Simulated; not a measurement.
# A breaking trace: H2, between Ni (111) faces with pyramids, part 3 of 7

When does the contact break, and what does it conduct before?

DFT PBE, plane waves, PAW; relaxation of a junction, electrodes held but for their tips (the session's first sound run).

So far, conductance of the junction (G₀): step 3 (transmission between the leads, displacement 0 Å) 0.843.

## (5) The open system, displacement 0.3 Å

This step: DFT PBE, plane waves, PAW; transmission of a junction between electrodes.

The transmission is computed for this geometry in the same way.

File input.yaml:

```yaml
crystal:
  lattice:
    - [7.4670476093, 0.0, 0.0]
    - [3.7335238047, 6.4666529209, 0.0]
    - [0.0, 0.0, 22.2559383153]
  atoms:
    - { symbol: Ni, position: [0.722222222, 0.722222222, -1.0e-10], spin: 0.67 }
    - { symbol: Ni, position: [0.722222222, 0.055555556, -1.0e-10], spin: 0.67 }
    - { symbol: Ni, position: [0.722222222, 0.388888889, -1.0e-10], spin: 0.67 }
    - { symbol: Ni, position: [0.055555556, 0.722222222, -1.0e-10], spin: 0.67 }
    - { symbol: Ni, position: [0.0555555557, 0.0555555557, -1.0e-10], spin: 0.67 }
    - { symbol: Ni, position: [0.0555555557, 0.3888888887, -1.0e-10], spin: 0.67 }
    - { symbol: Ni, position: [0.388888889, 0.722222222, -1.0e-10], spin: 0.67 }
    - { symbol: Ni, position: [0.3888888887, 0.0555555557, -1.0e-10], spin: 0.67 }
    - { symbol: Ni, position: [0.388888889, 0.388888889, -1.0e-10], spin: 0.67 }
    - { symbol: Ni, position: [0.8333333333, 0.8333333333, 0.0913137389], spin: 0.67 }
    - { symbol: Ni, position: [0.833333333, 0.166666667, 0.0913137389], spin: 0.67 }
    - { symbol: Ni, position: [0.833333333, 0.5, 0.0913137389], spin: 0.67 }
    - { symbol: Ni, position: [0.166666667, 0.833333333, 0.0913137389], spin: 0.67 }
    - { symbol: Ni, position: [0.1666666667, 0.1666666667, 0.0913137389], spin: 0.67 }
    - { symbol: Ni, position: [0.166666667, 0.5, 0.0913137389], spin: 0.67 }
    - { symbol: Ni, position: [0.5, 0.833333333, 0.0913137389], spin: 0.67 }
    - { symbol: Ni, position: [0.5, 0.166666667, 0.0913137389], spin: 0.67 }
    - { symbol: Ni, position: [0.5, 0.5, 0.0913137389], spin: 0.67 }
    - { symbol: Ni, position: [0.9444444443, 0.9444444443, 0.1826274784], spin: 0.67 }
    - { symbol: Ni, position: [0.944444444, 0.277777778, 0.1826274784], spin: 0.67 }
    - { symbol: Ni, position: [0.9444444443, 0.6111111113, 0.1826274784], spin: 0.67 }
    - { symbol: Ni, position: [0.277777778, 0.944444444, 0.1826274784], spin: 0.67 }
    - { symbol: Ni, position: [0.277777778, 0.277777778, 0.1826274784], spin: 0.67 }
    - { symbol: Ni, position: [0.277777778, 0.611111111, 0.1826274784], spin: 0.67 }
    - { symbol: Ni, position: [0.6111111113, 0.9444444443, 0.1826274784], spin: 0.67 }
    - { symbol: Ni, position: [0.611111111, 0.277777778, 0.1826274784], spin: 0.67 }
    - { symbol: Ni, position: [0.611111111, 0.611111111, 0.1826274784], spin: 0.67 }
    - { symbol: Ni, position: [0.393321403, 0.393321403, 0.2693440033], spin: 0.9 }
    - { symbol: Ni, position: [0.713357194, 0.393321403, 0.2693440033], spin: 0.9 }
    - { symbol: Ni, position: [0.393321403, 0.713357194, 0.2693440033], spin: 0.9 }
    - { symbol: Ni, position: [0.5, 0.5, 0.3542608435], spin: 0.69 }
    - { symbol: H, position: [0.5, 0.5, 0.4347319121] }
    - { symbol: H, position: [0.5, 0.5, 0.4739543486] }
    - { symbol: Ni, position: [0.5, 0.5, 0.5544254173], spin: 0.69 }
    - { symbol: Ni, position: [0.606678597, 0.606678597, 0.6393422574], spin: 0.9 }
    - { symbol: Ni, position: [0.286642806, 0.606678597, 0.6393422574], spin: 0.9 }
    - { symbol: Ni, position: [0.606678597, 0.286642806, 0.6393422574], spin: 0.9 }
    - { symbol: Ni, position: [0.388888889, 0.388888889, 0.7260587824], spin: 0.67 }
    - { symbol: Ni, position: [0.388888889, 0.722222222, 0.7260587824], spin: 0.67 }
    - { symbol: Ni, position: [0.3888888887, 0.0555555557, 0.7260587824], spin: 0.67 }
    - { symbol: Ni, position: [0.722222222, 0.388888889, 0.7260587824], spin: 0.67 }
    - { symbol: Ni, position: [0.722222222, 0.722222222, 0.7260587824], spin: 0.67 }
    - { symbol: Ni, position: [0.722222222, 0.055555556, 0.7260587824], spin: 0.67 }
    - { symbol: Ni, position: [0.0555555557, 0.3888888887, 0.7260587824], spin: 0.67 }
    - { symbol: Ni, position: [0.055555556, 0.722222222, 0.7260587824], spin: 0.67 }
    - { symbol: Ni, position: [0.0555555557, 0.0555555557, 0.7260587824], spin: 0.67 }
    - { symbol: Ni, position: [0.5, 0.5, 0.8173725219], spin: 0.67 }
    - { symbol: Ni, position: [0.5, 0.833333333, 0.8173725219], spin: 0.67 }
    - { symbol: Ni, position: [0.5, 0.166666667, 0.8173725219], spin: 0.67 }
    - { symbol: Ni, position: [0.833333333, 0.5, 0.8173725219], spin: 0.67 }
    - { symbol: Ni, position: [0.8333333333, 0.8333333333, 0.8173725219], spin: 0.67 }
    - { symbol: Ni, position: [0.833333333, 0.166666667, 0.8173725219], spin: 0.67 }
    - { symbol: Ni, position: [0.166666667, 0.5, 0.8173725219], spin: 0.67 }
    - { symbol: Ni, position: [0.166666667, 0.833333333, 0.8173725219], spin: 0.67 }
    - { symbol: Ni, position: [0.1666666667, 0.1666666667, 0.8173725219], spin: 0.67 }
    - { symbol: Ni, position: [0.611111111, 0.611111111, 0.9086862609], spin: 0.67 }
    - { symbol: Ni, position: [0.6111111113, 0.9444444443, 0.9086862609], spin: 0.67 }
    - { symbol: Ni, position: [0.611111111, 0.277777778, 0.9086862609], spin: 0.67 }
    - { symbol: Ni, position: [0.9444444443, 0.6111111113, 0.9086862609], spin: 0.67 }
    - { symbol: Ni, position: [0.9444444443, 0.9444444443, 0.9086862609], spin: 0.67 }
    - { symbol: Ni, position: [0.944444444, 0.277777778, 0.9086862609], spin: 0.67 }
    - { symbol: Ni, position: [0.277777778, 0.611111111, 0.9086862609], spin: 0.67 }
    - { symbol: Ni, position: [0.277777778, 0.944444444, 0.9086862609], spin: 0.67 }
    - { symbol: Ni, position: [0.277777778, 0.277777778, 0.9086862609], spin: 0.67 }
magnetization:
  spin_polarized: true
kpoints:
  mp_grid: { grid: [4, 4, 1] }
scf:
  occupations: { method: fermi_dirac, width: 0.1 }
hamiltonian:
  xc: pbe
output:
  transmission:
    leads: [[55, 0]]
    e_range: [-0.42, 0.42]
    de: 0.035
    kmesh: [4, 4]
  write_potential: true
  write_density: true
  volumetric_format: npy
```

Run with:

```console
$ dft run input.yaml --threads 16 --pin off --max-ram 61440MiB --backend cuda --events-out ev --progress --plain --runs-dir out --max-vram 78GiB
```

Numbers of over 12 decimals in the logs are rounded to 6 here.

Output:

```text
[...]
Crystal: 64 atoms, lattice volume = 1074.668 Å³
Basis set: ecut = 420 eV, 21039 PW (Γ)
Bands: 697, of which v1, the nominal top of the filled ones, is band 559 counted from 1 (558 counted from 0)
Symmetry: 12 space group operations
[...]
k-points: 4 of 16
[...]
Starting moments: Σ|m| = 42.96 μB on 62 of 64 sites
[...]
SCF iter   1: F=—  HF=-362024.992752 eV  |F-HF|=—  |Δ(HF+E_count)|=         —  Δρ=5.45e-2 (↑2.71e-2 ↓5.45e-2)  dr2=9.01e1  dr2_m=1.20e1  M=51.690 μB ∫|m|=54.365 μB  β_m=0.30  ethr=3.10e-3  ⟨swp⟩=6.0  Hψ=21642  notcnv=0  defer=296
[...]
SCF iter   6: F=—  HF=-362069.465115 eV  |F-HF|=—  |Δ(HF+E_count)|=    9.66e0  Δρ=1.15e-2 (↑7.10e-3 ↓1.15e-2)  dr2=3.48e0  dr2_m=6.25e-1  M=46.456 μB ∫|m|=51.276 μB  β_m=0.17  ethr=2.65e-3  ⟨swp⟩=2.1  Hψ=6606  notcnv=0  defer=668
[...]
SCF iter  32: F=—  HF=-362077.396671 eV  |F-HF|=—  |Δ(HF+E_count)|=   2.85e-9  Δρ=1.53e-6 (↑2.34e-7 ↓1.53e-6)  dr2=1.80e-7  dr2_m=5.52e-9  M=41.673 μB ∫|m|=47.374 μB  β_m=0.14  ethr=7.70e-12  ⟨swp⟩=1.1  Hψ=5577  notcnv=0  defer=666
[...]
SCF iter  34: F=-362077.396671 eV  HF=-362077.396671 eV  |F-HF|=2.42e-8  |Δ(HF+E_count)|=   2.04e-9  Δρ=1.30e-6 (↑2.31e-7 ↓1.30e-6)  dr2=2.75e-8  dr2_m=3.98e-9  M=41.673 μB ∫|m|=47.374 μB  ethr=1.19e-12  ⟨swp⟩=9.8  Hψ=24183  notcnv=0
SCF 1 converged in 34 iterations: F = -362077.396671 eV  dr2 = 2.75e-8
[...]
transmission: 33 of 264 steps passed
transmission: 59 of 264 steps passed
[...]
SCF converged after 34 iterations
[...]
--- Transmission ---
  basis      : 421 plane waves across, 33 finite elements along
  points     : 4, standing for a mesh of 4 x 4
  on the GPU : 4 up, 4 down of these points
[...]
filled         : 5.7 meV under the level at which it is neutral
    channels       : 5.812500e0 up, 1.400000e1 down
[...]
junction   : crystal 0 to crystal 0, -0.33 to 19.90 Å
    transmission   : 6.910497e-1 up, 8.692169e-1 down
[...]
resistance     : 7.1928e-3 Ω µm² beyond half of each lead's own
```

Run time: 2.6 min. Hardware: 1 × NVIDIA GB200 with 16 threads of Arm Neoverse V2, shared host; peak memory 5.4 GiB; 18 min of CPU time.

This step gave:

```
energy at zero smearing                                       : -362075.6374 eV
total moment                                                  : 41.67 μB
absolute moment                                               : 47.42 μB
transmission at the energy nearest the Fermi level, spin up   : 0.6910
transmission at the energy nearest the Fermi level, spin down : 0.8692
step of the lead's Hamiltonian                                : 16.2 meV
conductance of the junction                                   : 0.7909 G₀
```

The transmission by energy, zero at the Fermi level:

```csv
energy (eV),spin up,spin down
-0.420,0.752,0.695
-0.385,0.703,0.580
-0.350,0.675,0.466
-0.315,0.664,0.580
-0.245,0.609,0.780
-0.210,0.593,0.860
-0.175,0.593,0.905
-0.140,0.609,0.931
-0.105,0.624,0.887
-0.070,0.656,0.915
-0.035,0.676,0.915
0.000,0.691,0.869
0.035,0.703,0.897
0.070,0.709,0.878
0.105,0.711,1.00
0.140,0.711,1.03
0.175,0.710,1.02
0.210,0.711,1.03
0.245,0.713,1.14
0.315,0.721,0.949
0.350,0.725,0.880
0.385,0.739,0.841
0.420,0.751,0.816
```

Site moment by element, in μB:

```csv
element,atoms,mean,spread (r.m.s.),least,largest
Ni,62,0.706,0.062,0.656,0.888
H,2,0.000,0.000,0.000,0.000
```

The atoms farthest from the mean of their element:

| atom | x, y, z (Å) | site moment (μB) |
| --- | --- | --- |
| Ni30 | 5.60, 4.61, 5.99 | 0.888 |
| Ni29 | 6.80, 2.54, 5.99 | 0.888 |
| Ni37 | 5.60, 1.85, 14.23 | 0.888 |
| Ni36 | 4.41, 3.92, 14.23 | 0.888 |
| Ni28 | 4.41, 2.54, 5.99 | 0.888 |
| Ni35 | 6.80, 3.92, 14.23 | 0.888 |
| Ni20 | 8.09, 1.80, 4.06 | 0.656 |
| Ni22 | 5.60, 6.11, 4.06 | 0.656 |

The conductance is 0.791 G₀. The conductance is 0.94 times that of the last run that gave one. The lead's Hamiltonian steps by 16.2 meV, which the program lets pass, though it counts in the error estimate. The largest term of the program's error estimate is 78 %, from the steps of its leads' Hamiltonians or their offsets.

## (6) Relaxation of the scattering region, displacement 0.6 Å

This step: DFT PBE, plane waves, PAW; relaxation of a junction, electrodes held but for their tips.

The electrodes are moved to a displacement of 0.6 Å, starting from the last relaxed geometry, with the added length put in thirds behind each tip atom and into one gap between the tips; the free atoms then relax.

The cell differs from the one that the last finished run ended in (c 22.256 → 22.556 Å).

File input.yaml:

```yaml
crystal:
  lattice:
    - [7.4670476093, 0.0, 0.0]
    - [3.7335238047, 6.4666529209, 0.0]
    - [0.0, 0.0, 22.5559383153]
  atoms:
    - { symbol: Ni, position: [0.722222222, 0.722222222, 0.0], spin: 0.66 }
    - { symbol: Ni, position: [0.722222222, 0.055555556, 0.0], spin: 0.66 }
    - { symbol: Ni, position: [0.722222222, 0.388888889, 0.0], spin: 0.66 }
    - { symbol: Ni, position: [0.055555556, 0.722222222, 0.0], spin: 0.66 }
    - { symbol: Ni, position: [0.055555556, 0.055555556, 0.0], spin: 0.63 }
    - { symbol: Ni, position: [0.055555556, 0.388888889, 0.0], spin: 0.63 }
    - { symbol: Ni, position: [0.388888889, 0.722222222, 0.0], spin: 0.66 }
    - { symbol: Ni, position: [0.388888889, 0.055555556, 0.0], spin: 0.63 }
    - { symbol: Ni, position: [0.388888889, 0.388888889, 0.0], spin: 0.66 }
    - { symbol: Ni, position: [0.833333333, 0.833333333, 0.090099242], spin: 0.68 }
    - { symbol: Ni, position: [0.833333333, 0.166666667, 0.090099242], spin: 0.67 }
    - { symbol: Ni, position: [0.833333333, 0.5, 0.090099242], spin: 0.67 }
    - { symbol: Ni, position: [0.166666667, 0.833333333, 0.090099242], spin: 0.67 }
    - { symbol: Ni, position: [0.166666667, 0.166666667, 0.090099242], spin: 0.64 }
    - { symbol: Ni, position: [0.166666667, 0.5, 0.090099242], spin: 0.67 }
    - { symbol: Ni, position: [0.5, 0.833333333, 0.090099242], spin: 0.67 }
    - { symbol: Ni, position: [0.5, 0.166666667, 0.090099242], spin: 0.67 }
    - { symbol: Ni, position: [0.5, 0.5, 0.090099242], spin: 0.69 }
    - { symbol: Ni, position: [0.944444444, 0.944444444, 0.180198484], spin: 0.73 }
    - { symbol: Ni, position: [0.944444444, 0.277777778, 0.180198484], spin: 0.67 }
    - { symbol: Ni, position: [0.944444444, 0.611111111, 0.180198484], spin: 0.73 }
    - { symbol: Ni, position: [0.277777778, 0.944444444, 0.180198484], spin: 0.67 }
    - { symbol: Ni, position: [0.277777778, 0.277777778, 0.180198484], spin: 0.67 }
    - { symbol: Ni, position: [0.277777778, 0.611111111, 0.180198484], spin: 0.68 }
    - { symbol: Ni, position: [0.611111111, 0.944444444, 0.180198484], spin: 0.73 }
    - { symbol: Ni, position: [0.611111111, 0.277777778, 0.180198484], spin: 0.68 }
    - { symbol: Ni, position: [0.611111111, 0.611111111, 0.180198484], spin: 0.68 }
    - { symbol: Ni, position: [0.393321403, 0.393321403, 0.265761656], spin: 0.9 }
    - { symbol: Ni, position: [0.713357194, 0.393321403, 0.265761656], spin: 0.9 }
    - { symbol: Ni, position: [0.393321403, 0.713357194, 0.265761656], spin: 0.9 }
    - { symbol: Ni, position: [0.5, 0.5, 0.353982502], spin: 0.69 }
    - { symbol: H, position: [0.5, 0.5, 0.433383284] }
    - { symbol: H, position: [0.5, 0.5, 0.476517474] }
    - { symbol: Ni, position: [0.5, 0.5, 0.555918256], spin: 0.69 }
    - { symbol: Ni, position: [0.606678597, 0.606678597, 0.644139102], spin: 0.9 }
    - { symbol: Ni, position: [0.286642806, 0.606678597, 0.644139102], spin: 0.9 }
    - { symbol: Ni, position: [0.606678597, 0.286642806, 0.644139102], spin: 0.9 }
    - { symbol: Ni, position: [0.388888889, 0.388888889, 0.729702274], spin: 0.68 }
    - { symbol: Ni, position: [0.388888889, 0.722222222, 0.729702274], spin: 0.68 }
    - { symbol: Ni, position: [0.388888889, 0.055555556, 0.729702274], spin: 0.73 }
    - { symbol: Ni, position: [0.722222222, 0.388888889, 0.729702274], spin: 0.68 }
    - { symbol: Ni, position: [0.722222222, 0.722222222, 0.729702274], spin: 0.67 }
    - { symbol: Ni, position: [0.722222222, 0.055555556, 0.729702274], spin: 0.67 }
    - { symbol: Ni, position: [0.055555556, 0.388888889, 0.729702274], spin: 0.73 }
    - { symbol: Ni, position: [0.055555556, 0.722222222, 0.729702274], spin: 0.67 }
    - { symbol: Ni, position: [0.055555556, 0.055555556, 0.729702274], spin: 0.73 }
    - { symbol: Ni, position: [0.5, 0.5, 0.819801516], spin: 0.69 }
    - { symbol: Ni, position: [0.5, 0.833333333, 0.819801516], spin: 0.67 }
    - { symbol: Ni, position: [0.5, 0.166666667, 0.819801516], spin: 0.67 }
    - { symbol: Ni, position: [0.833333333, 0.5, 0.819801516], spin: 0.67 }
    - { symbol: Ni, position: [0.833333333, 0.833333333, 0.819801516], spin: 0.64 }
    - { symbol: Ni, position: [0.833333333, 0.166666667, 0.819801516], spin: 0.67 }
    - { symbol: Ni, position: [0.166666667, 0.5, 0.819801516], spin: 0.67 }
    - { symbol: Ni, position: [0.166666667, 0.833333333, 0.819801516], spin: 0.67 }
    - { symbol: Ni, position: [0.166666667, 0.166666667, 0.819801516], spin: 0.68 }
    - { symbol: Ni, position: [0.611111111, 0.611111111, 0.909900758], spin: 0.66 }
    - { symbol: Ni, position: [0.611111111, 0.944444444, 0.909900758], spin: 0.63 }
    - { symbol: Ni, position: [0.611111111, 0.277777778, 0.909900758], spin: 0.66 }
    - { symbol: Ni, position: [0.944444444, 0.611111111, 0.909900758], spin: 0.63 }
    - { symbol: Ni, position: [0.944444444, 0.944444444, 0.909900758], spin: 0.63 }
    - { symbol: Ni, position: [0.944444444, 0.277777778, 0.909900758], spin: 0.66 }
    - { symbol: Ni, position: [0.277777778, 0.611111111, 0.909900758], spin: 0.66 }
    - { symbol: Ni, position: [0.277777778, 0.944444444, 0.909900758], spin: 0.66 }
    - { symbol: Ni, position: [0.277777778, 0.277777778, 0.909900758], spin: 0.66 }
magnetization:
  spin_polarized: true
kpoints:
  mp_grid: { grid: [2, 2, 1] }
scf:
  occupations: { method: fermi_dirac, width: 0.1 }
hamiltonian:
  xc: pbe
relax:
  constraints:
    - { sites: [0, 1, 2, 3, 4, 5, 6, 7, 8, 9, 10, 11, 12, 13, 14, 15, 16, 17, 18, 19, 20, 21, 22, 23, 24, 25, 26, 37, 38, 39, 40, 41, 42, 43, 44, 45, 46, 47, 48, 49, 50, 51, 52, 53, 54, 55, 56, 57, 58, 59, 60, 61, 62, 63] }
  f_tol: 0.05
  max_steps: 45
```

Output:

```text
[...]
Crystal: 64 atoms, lattice volume = 1089.154 Å³
Basis set: ecut = 420 eV, 21315 PW (Γ), exchange–correlation on 100×100×320 points (8 copies of the dense FFT grid, shifted against one another)
Bands: 697, of which v1, the nominal top of the filled ones, is band 559 counted from 1 (558 counted from 0)
Symmetry: 12 space group operations
[...]
k-points: 2 of 4
[...]
Starting moments: Σ|m| = 43.02 μB on 62 of 64 sites
[...]
- { symbol: Ni, position: [0.388889, 0.388888889, 0.0] }
    - { symbol: Ni, position: [0.833333, 0.833333, 0.090099] }
    - { symbol: Ni, position: [0.833333, 0.166667, 0.090099] }
[...]
- { symbol: H, position: [0.500000, 0.5, 0.436332] }
    - { symbol: H, position: [0.500000, 0.5, 0.473568] }
[...]
- { symbol: Ni, position: [0.944444, 0.277777778, 0.909901] }
    - { symbol: Ni, position: [0.277778, 0.611111, 0.909901] }
    - { symbol: Ni, position: [0.277778, 0.944444, 0.909901] }
    - { symbol: Ni, position: [0.277778, 0.277777778, 0.909901] }
[key lines of the parts left out:]
SCF converged after 11 iterations
```

Elapsed: 36 s, on 1 × NVIDIA GB200 with 16 threads; peak memory 1.9 GiB; 2.5 min of CPU time.

Relaxation path:

```csv
step,energy less that of the first step (eV),largest force component (eV/Å)
1,0.0000,0.6369
2,-0.0479,0.5056
3,-0.0457,1.4523
4,-0.1077,0.2806
5,-0.1127,0.0106
6,-0.1127,0.0108
```

Relaxation step 3 was tried and not accepted.

The run keeps the 12 symmetry operations that it works with, so distortions that break them were not tested.

The atoms that moved most (Å):

| atom | dx | dy | dz | length |
| --- | --- | --- | --- | --- |
| Ni31 | 0.000 | 0.000 | -0.089 | 0.089 |
| Ni34 | 0.000 | 0.000 | 0.089 | 0.089 |
| H33 | 0.000 | 0.000 | -0.067 | 0.067 |
| H32 | 0.000 | 0.000 | 0.067 | 0.067 |

The largest force component on a free atom ends at 0.011 eV/Å, under the limit of 0.05. The apex atoms end 4.73 Å apart, and their nearest bridge atoms lie at 1.95 Å (Ni–H) and 1.95 Å (Ni–H).

(Part 3 of 7 ends here.)

[Logs are printed without paths, hosts, clocks, repeated set-up lines and the standing remarks that a program may print on its own settings, such as how far it seeks lower states.]

[Hosts, paths, dates, database ids (printed as entryN), source tags and the programs' standing remarks are cut or masked in the printed files.]
